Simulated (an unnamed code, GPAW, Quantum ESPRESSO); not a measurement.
# Graphene with a vacancy in every 18 sites: bands and core levels, part 4 of 8

Wanted: the XPS lines and the band structure of graphene with a vacancy in every 18 sites.

unnamed code, Quantum ESPRESSO 7.5 and GPAW 26.7.0; DFT, PBE, plane-wave PAW, default files, scalar-relativistic (the session's first sound run).

So far, work function, upper face (eV): step 2 (the plain sheet) 4.25; step 3 (relaxation) 4.72.

## (4) Bands, DOS and potential (continued)

From the Fermi level. Table of planar mean, electrostatic potential by z:

z (Å), planar mean, electrostatic potential (eV) and a bar from the least value:
```
     0.00        4.7 ##############################
     0.44        4.7 ##############################
     0.73        4.7 ##############################
     1.17        4.7 ##############################
     1.46        4.7 ##############################
     1.90        4.7 ##############################
     2.19        4.7 ##############################
     2.63        4.7 ##############################
     3.07        4.7 ##############################
     3.36        4.7 ##############################
     3.80        4.7 ##############################
     4.10        4.7 ##############################
     4.53        4.7 ##############################
     4.83        4.7 ##############################
     5.27        4.5 ##############################
     5.71        4.0 #############################
     6.00        2.6 ############################
     6.44       -5.1 ####################
     6.73      -18.6 ######
     7.17      -24.4 
     7.46      -11.8 #############
     7.90        1.2 ##########################
     8.19        3.4 #############################
     8.63        4.4 ##############################
     9.07        4.7 ##############################
     9.36        4.7 ##############################
     9.80        4.7 ##############################
    10.09        4.7 ##############################
    10.53        4.7 ##############################
    10.82        4.7 ##############################
    11.26        4.7 ##############################
    11.70        4.7 ##############################
    12.00        4.7 ##############################
    12.43        4.7 ##############################
    12.73        4.7 ##############################
    13.17        4.7 ##############################
    13.46        4.7 ##############################
    13.90        4.7 ##############################
```

The intensity has structure finer than the step of the table below, so its rows give means over 1 eV, whole bins alone (the curve runs from -21.0 to 1.38 eV). Peaks (eV: height): C K -5.9: 99.9, -4.2: 93.1, -2.3: 80.2, -0.2: 49.0; C K, E along x -5.9: 105, -4.2: 78.6, -0.3: 17.8; C K, E along y -5.9: 105, -4.2: 78.6, -0.3: 18.0; C K, E along z -2.3: 224, -0.2: 109.

Shapes are the site's partial DOS without matrix elements, which overweights lines from ligand s bands. Intensity against emission energy less the core level's binding energy, zero at the Fermi level; means over each step; values in % of the unpolarised maximum:

| emission energy less the core level's binding energy (eV) | C K | C K, E along x | C K, E along y | C K, E along z |
| --- | --- | --- | --- | --- |
| -20 | 1.14 | 1.65 | 1.65 | 0.103 |
| -19 | 4.16 | 6.18 | 6.18 | 0.119 |
| -18 | 9.19 | 13.7 | 13.7 | 0.138 |
| -17 | 13.7 | 20.4 | 20.5 | 0.162 |
| -16 | 16.0 | 23.9 | 23.9 | 0.193 |
| -15 | 18.6 | 27.8 | 27.8 | 0.234 |
| -14 | 18.8 | 28.1 | 28.1 | 0.290 |
| -13 | 20.6 | 30.7 | 30.7 | 0.371 |
| -12 | 29.6 | 44.1 | 44.1 | 0.494 |
| -11 | 29.9 | 44.5 | 44.5 | 0.695 |
| -10 | 31.3 | 46.5 | 46.4 | 1.07 |
| -9 | 42.1 | 62.2 | 62.2 | 1.97 |
| -8 | 52.5 | 75.4 | 75.4 | 6.63 |
| -7 | 80.8 | 86.9 | 86.9 | 68.6 |
| -6 | 95.5 | 97.6 | 97.7 | 91.3 |
| -5 | 77.7 | 61.4 | 61.5 | 110 |
| -4 | 76.1 | 56.9 | 56.9 | 115 |
| -3 | 60.3 | 29.9 | 29.8 | 121 |
| -2 | 54.3 | 4.81 | 4.80 | 153 |
| -1 | 16.5 | 3.42 | 3.44 | 42.7 |
| 0 | 25.8 | 8.66 | 8.71 | 55.5 |

Shapes are the site's partial DOS without matrix elements, which overweights lines from ligand s bands. Emission peaks, by row:

| line | energy (eV) | height (%) |
| --- | --- | --- |
| C K | -8.8 | 51.87 |
| C K | -7.8 | 58.23 |
| C K | -6.6 | 92.99 |
| C K | -5.9 | 100 |
| C K | -4.2 | 93.59 |
| C K | -3.1 | 66 |
| C K | -2.3 | 80.22 |
| C K | -0.2 | 49.38 |
| C K, E along x | -12.1 | 48.84 |
| C K, E along x | -10.15 | 48.91 |
| C K, E along x | -8.8 | 76.72 |
| C K, E along x | -7.85 | 83.94 |
| C K, E along x | -7.05 | 88.29 |
| C K, E along x | -6.5 | 93.52 |
| C K, E along x | -5.9 | 105.7 |
| C K, E along x | -4.2 | 79.23 |
| C K, E along y | -12.1 | 48.82 |
| C K, E along y | -10.15 | 48.89 |
| C K, E along y | -8.8 | 76.69 |
| C K, E along y | -7.85 | 83.92 |
| C K, E along y | -7.05 | 88.26 |
| C K, E along y | -6.5 | 93.56 |
| C K, E along y | -5.9 | 105.7 |
| C K, E along y | -4.2 | 79.24 |
| C K, E along z | -6.7 | 97.86 |
| C K, E along z | -6.1 | 91.05 |
| C K, E along z | -5.25 | 120.3 |
| C K, E along z | -4.15 | 122.4 |
| C K, E along z | -3.1 | 126.4 |
| C K, E along z | -2.3 | 226.2 |
| C K, E along z | -0.2 | 111.2 |

Recipe: projected DOS times atomic cross section and asymmetry factor (linear light, 10° from the polarisation), occupied states only, Fermi edge at 300 K, a Lorentzian width of 0.05 eV growing by 0.03 eV per eV of binding energy, and a resolution of 0.15 eV. Each atom is damped by exp[−depth/(λ cos θ)], θ = 45° from the normal, λ from the universal curve. Curves are cut 10 eV under the photon energy, above any shell that the free atom's threshold puts out of reach, or at the lower edge of the window: 11.2 eV at 21.2 eV, 21.1 eV at 150 eV, 21.1 eV at 900 eV, 21.1 eV at 1486.7 eV and 21.1 eV at 8047.8 eV. Matrix elements of the solid and inelastic losses aren't modelled, nor non-dipole terms, which matter above 3 keV.

Share of each shell in the spectrum's area (%), by photon energy:

| shell | 21.2 eV | 150 eV | 900 eV | 1486.7 eV | 8047.8 eV |
| --- | --- | --- | --- | --- | --- |
| C 2s | 2.3 | 58.9 | 92.3 | 95.6 | 99.3 |
| C 2p | 97.7 | 41.1 | 7.7 | 4.4 | 0.7 |

Cross sections used, in Mb an electron:

| shell | 21.2 eV | 150 eV | 900 eV | 1486.7 eV | 8047.8 eV |
| --- | --- | --- | --- | --- | --- |
| C 2s | 0.58 | 0.084 | 0.0012 | 3.1e-4 | 2.0e-6 |
| C 2p | 2.7 | 0.024 | 6.3e-5 | 9.8e-6 | 1.2e-8 |

States with weight above 0.08 nearest the zero at K of the zone, within the window kept, -10.0 to 1.2 eV (levels that the program groups as degenerate share a row):

| E (eV) | weight, total | spin |
| --- | --- | --- |
| -4.30 | 0.12 | up |
| -3.75 | 0.12 | down |
| -2.60 | 0.12 | up |
| -2.47 | 0.13 | down |
| 0.17 | 0.50 | down |
| 0.21 | 0.50 | up |
| 0.27 | 0.50 | up |
| 0.27 | 0.50 | up |
| 0.44 | 0.49 | down |
| 0.44 | 0.49 | down |

States with weight above 0.08 nearest the zero at Γ of the zone, within the window kept, -10.0 to 1.2 eV (levels that the program groups as degenerate share a row):

| E (eV) | weight, total | spin |
| --- | --- | --- |
| -7.19 | 0.95 | up |
| -7.14 | 0.95 | down |
| -3.97 | 0.57 | up |
| -3.97 | 0.57 | up |
| -3.89 | 0.61 | down |
| -3.88 | 0.61 | down |
| 0.66 | 0.41 | up |
| 0.67 | 0.41 | up |

States with weight above 0.08 nearest the zero at M of the zone, within the window kept, -10.0 to 1.2 eV (levels that the program groups as degenerate share a row):

| E (eV) | weight, total | spin |
| --- | --- | --- |
| -6.29 | 0.12 | up |
| -6.25 | 0.11 | down |
| -5.45 | 0.36 | up |
| -5.38 | 0.34 | down |
| -2.22 | 0.76 | up |
| -2.17 | 0.77 | down |
| -0.32 | 0.24 | up |
| -0.11 | 0.24 | down |
| 0.44 | 0.10 | up |
| 1.12 | 0.11 | down |

The largest force component on a free atom is 0.017 eV/Å, so the atoms are at rest for these settings too. At the Fermi level the DOS is 4.28 states/eV a cell, and on the broadened curves C 2p holds 94 % of the total there.

Run time: 88 s on 8 threads of Arm Neoverse V2, shared host (unnamed code, SCF, states at listed k-points, fields at the nuclei and DOS, PBE, spin-polarised, C, 17 atoms, k-mesh 6×6×1, cutoff 420 eV).

(Part 4 of 8 ends here.)

[Logs are printed without paths, hosts, clocks, repeated set-up lines and the standing remarks that a program may print on its own settings, such as how far it seeks lower states.]

[Hosts, paths, dates, database ids (printed as entryN), source tags and the programs' standing remarks are cut or masked in the printed files.]

[Maps of the electrostatic potential energy from the unnamed code leave out the sawtooth potential of an applied field or a dipole correction, so their vacuum need not be flat; work functions include it.]
